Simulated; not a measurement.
## Mo2N monolayer: optical mode 2 Eg to Ag single part against strain, fitted and tested on a withheld row

System: Mo2N monolayer, 1 N and 2 Mo in the cell. From the study “Mo2N monolayer: modes against uniaxial strain along a, the zigzag direction, with the width clamped”.

Method: DFT PBE, scalar-relativistic, plane waves, PAW; PAW set soft_1. Settings shared by all rows: cutoff 420 eV. The width is clamped, so the contraction across the strain that a free sheet shows is left out. These are harmonic frequencies at zero temperature: anharmonic shifts, linewidths and thermal expansion are left out. The runs are without spin polarisation, although the cell has an odd electron count. The starting cell was built on a prototype and not taken from a measurement. Only the zone centre was solved, so an instability at another wavevector cannot show here.

Optical modes are counted from below at rest and tracked from member to member by their patterns, and modes that stay within 0.3 cm⁻¹ of each other stand once; the cell is clamped and the atoms are relaxed; all runs use 18×18×1 k points and Methfessel-Paxton smearing of 0.2 eV.

The table, with one value held back:

| strain (%) | optical mode 2 Eg to Ag single part (cm⁻¹) |
| --- | --- |
| -3 | 111.63 |
| -2 | 117.08 |
| -1 | 121.03 |
| 0 | 123.78 |
| 1 | 124.93 |
| 2 | 124.64 |
| 3 | 123.54 |
| 4 | 121.71 |
| 5 | ? |

Choose a law, fit it, and give the withheld optical mode 2 Eg to Ag single part (strain = 5 %).

**Law.** A mode that keeps its pattern shifts smoothly with strain, linearly at first; a cubic holds the slope and its change. In symbols, ω = c0 + c1 x + c2 x² + c3 x³, x in %, with optical mode 2 Eg to Ag single part in cm⁻¹.

**Fit.** Least squares on 8 rows gives c0 = 123.639, c1 = 1.7967, c2 = -0.67042 and c3 = 0.024091.

| strain (%) | computed | fit | computed − fit |
| --- | --- | --- | --- |
| -3 | 111.63 | 111.565 | 0.065 |
| -2 | 117.08 | 117.171 | -0.091 |
| -1 | 121.03 | 121.148 | -0.118 |
| 0 | 123.78 | 123.639 | 0.141 |
| 1 | 124.93 | 124.789 | 0.141 |
| 2 | 124.64 | 124.743 | -0.103 |
| 3 | 123.54 | 123.646 | -0.106 |
| 4 | 121.71 | 121.641 | 0.069 |

At zero strain the mode shifts by 1.8 cm⁻¹, or 1.45 %, for each percent of strain.

**Prediction.** At strain = 5 % the law predicts 118.873 cm⁻¹. The computed value is 119.29 cm⁻¹, 0.417 above the prediction (0.4 % of it). The row lies beyond the fitted rows, so this is an extrapolation. The miss is 3.9 times the rms residual of the fit, 0.108.

Wall times in the study that this comes from, which may hold more runs than are used here (PBE, Mo2N, 3 atoms, cutoff 420 eV), all on 4 threads of Arm Neoverse V1, shared host:

| run | k-mesh | runs | wall time |
| --- | --- | --- | --- |
| cell relaxation | 9×9×1 | 1 | 13 s |
| cell relaxation | 18×18×1 | 2 | 11 to 25 s each |
| DFPT phonons | 18×18×1 | 9 | 91 s to 2.3 min each |
| relaxation of atoms | 18×18×1 | 8 | 22 to 32 s each |

[Hosts, paths, dates, database ids (printed as entryN), source tags and the programs' standing remarks are cut or masked in the printed files.]
